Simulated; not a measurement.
## KTaSe3 (model cell, started as cubic perovskite with Ta in the octahedra), mode at q = (-0.5, -0.5, -0.5) of 48.8i cm⁻¹, pattern of space group no. 140: energy from the parent against largest atomic shift, fitted and tested on a withheld row

System: KTaSe3 (model cell, started as cubic perovskite with Ta in the octahedra), mode at q = (-0.5, -0.5, -0.5) of 48.8i cm⁻¹, pattern of space group no. 140, 2 K, 2 Ta and 6 Se in the cell. Cell as run: a = 7.070, b = 7.070, c = 7.070 Å, angles 90.0, 60.0, 60.0°, 10 atoms. From the study “KTaSe3 (model cell, started as cubic perovskite with Ta in the octahedra): a soft mode frozen in”.

Method: DFT LDA, scalar-relativistic, plane waves, PAW; PAW set soft_1. Settings shared by all rows: cutoff 420 eV, 8×8×8 k-mesh, Methfessel-Paxton occupations, smearing width 0.2 eV. Each path keeps the symmetry of its pattern, so a lower phase may lie along a pattern not tried. Spin-orbit coupling is left out, which can matter for the heavy elements here. The starting cell was built on a prototype and not taken from a measurement, so the phase need not exist.

Results; the value marked ? is withheld:

```csv
largest atomic shift (Å),energy from the parent (meV/atom)
0,0.00
0.04,-0.17
0.08,-0.68
0.14,-2.16
0.22,?
0.32,-11.77
0.45,-17.11
0.6,-13.40
```

**Question.** Fit the rows given and predict the energy from the parent at largest atomic shift = 0.22 Å.

**Law.** Measured from the parent, where it is zero, the energy is expanded in even powers of the amplitude, as for a mode whose two signs are alike. In symbols, E = c2 u² + c4 u⁴ + c6 u⁶, with energy from the parent in meV/atom.

**Fit.** Least squares on 6 rows gives c2 = -138.471, c4 = 242.317 and c6 = 108.374.

```csv
largest atomic shift (Å),computed,fit,computed − fit
0.04,-0.17,-0.221,0.051
0.08,-0.68,-0.876,0.196
0.14,-2.16,-2.620,0.460
0.32,-11.77,-11.522,-0.248
0.45,-17.11,-17.204,0.094
0.6,-13.40,-13.389,-0.011
```

The quadratic term is negative, so the parent is unstable along this mode; the fit's minimum lies at u = 0.495 Å, 17.8 meV/atom down.

**Prediction.** At largest atomic shift = 0.22 Å the law predicts -6.122 meV/atom. The computed value is -5.62 meV/atom, 0.502 above the prediction (8.2 % of it). The row lies between fitted rows, so this is an interpolation. The miss is 2.2 times the rms residual of the fit, 0.232.

Measured cost of this study's runs, whether or not they are used above (LDA, KTaSe3, cutoff 420 eV), all on 4 threads of Arm Neoverse V1, shared host:

| run | atoms | k-mesh | q-mesh | runs | wall time |
| --- | --- | --- | --- | --- | --- |
| SCF | 5 | 4×4×4 | – | 1 | 1.4 s |
| cell relaxation | 5 | 8×8×8 | – | 2 | 12 to 18 s each |
| DFPT phonons | 5 | 8×8×8 | – | 1 | 1.7 min |
| DFPT phonons | 5 | 8×8×8 | 2×2×2 | 1 | 7.8 min |
| SCF | 10 | 8×8×8 | – | 22 | 12 to 47 s each |
| cell relaxation | 10 | 8×8×8 | – | 5 | 53 s to 5.3 min each |
| cell relaxation | 10 | 6×6×6 | – | 1 | 92 s |
| DFPT phonons | 10 | 6×6×6 | – | 1 | 19 min |

[Logs are printed without paths, hosts, clocks, repeated set-up lines and the standing remarks that a program may print on its own settings, such as how far it seeks lower states.]

[Hosts, paths, dates, database ids (printed as entryN), source tags and the programs' standing remarks are cut or masked in the printed files.]
